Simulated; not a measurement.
# 2H-CrOSe bilayer, AA: dipole of the cell against applied field, fitted and tested on a withheld row

System: 2H-CrOSe bilayer, AA, 2 Se, 2 Cr and 2 O in the cell. Cell as run: a = 2.901, b = 2.901, c = 26.553 Å, angles 90.0, 90.0, 120.0°, 6 atoms. From the study “2H-CrOSe bilayer (AA) in a perpendicular field”.

Method: plane-wave DFT, PBE-D3(BJ), built-in PAW (set soft_1); response to a field along the normal, atoms held; PAW set soft_1. The program's warnings: xc potential rough in thin density. There is no gap over 0.03 eV, with or without the field. The main runs have no spin polarisation; a magnetic state could lie lower and would change these results. The field series itself is without spin-orbit coupling.

The table, with one value held back:

| applied field (V/Å) | dipole of the cell (e·Å) |
| --- | --- |
| -0.05 | -0.1339 |
| 0 | -0.1132 |
| 0.05 | -0.0925 |
| 0.1 | -0.0717 |
| 0.2 | ? |
| 0.3 | 0.0113 |

**Question.** Choose a law, fit it, and give the withheld dipole of the cell (applied field = 0.2 V/Å).

**Law.** In a weak field the induced dipole is proportional to the field, so the points should lie on a straight line whose intercept is the permanent dipole. In symbols, p = c0 + c1 F, with dipole of the cell in e·Å.

**Fit.** Least squares on 5 rows: the means are 0.08 for F and -0.08 for the value; the sums about the means are Sxx = 0.073 and Sxy = 0.03029. So c1 = Sxy/Sxx = 0.414932 and c0 = -0.08 − c1 × 0.08 = -0.113195.

| applied field (V/Å) | computed | fit | computed − fit |
| --- | --- | --- | --- |
| -0.05 | -0.1339 | -0.13394 | 0.00004 |
| 0 | -0.1132 | -0.11320 | 0.00000 |
| 0.05 | -0.0925 | -0.09245 | -0.00005 |
| 0.1 | -0.0717 | -0.07170 | 0.00000 |
| 0.3 | 0.0113 | 0.01128 | 0.00002 |

The slope, 0.415 e Å²/V, is the response of the cell; times 14.40 eV Å it is a polarisability volume α of 5.97 Å³. Over the cell's area of 7.289 Å², 4πα/A = 10.3 Å, which in a slab model is d (1 − 1/ε).

**Prediction.** At applied field = 0.2 V/Å the law predicts -0.03021 e·Å. The computed value is -0.0302 e·Å, within one unit of its last digit of the prediction. The row lies between fitted rows, so this is an interpolation. The miss is of the size of the rounding of the printed values.

Measured cost of this study's runs, whether or not they are used above (PBE-D3(BJ), CrSeO, 6 atoms, k-mesh 18×18×1, cutoff 420 eV), all on 4 threads of AMD EPYC 7571, shared host:

| run | runs | wall time |
| --- | --- | --- |
| SCF, bands and DOS | 2 | 79 to 81 s each |
| SCF and bands | 4 | 47 to 54 s each |

[Hosts, paths, dates, database ids (printed as entryN), source tags and the programs' standing remarks are cut or masked in the printed files.]

[Maps of the electrostatic potential energy from the program leave out the sawtooth potential of an applied field or a dipole correction, so their vacuum need not be flat; planar profiles and work functions include it.]
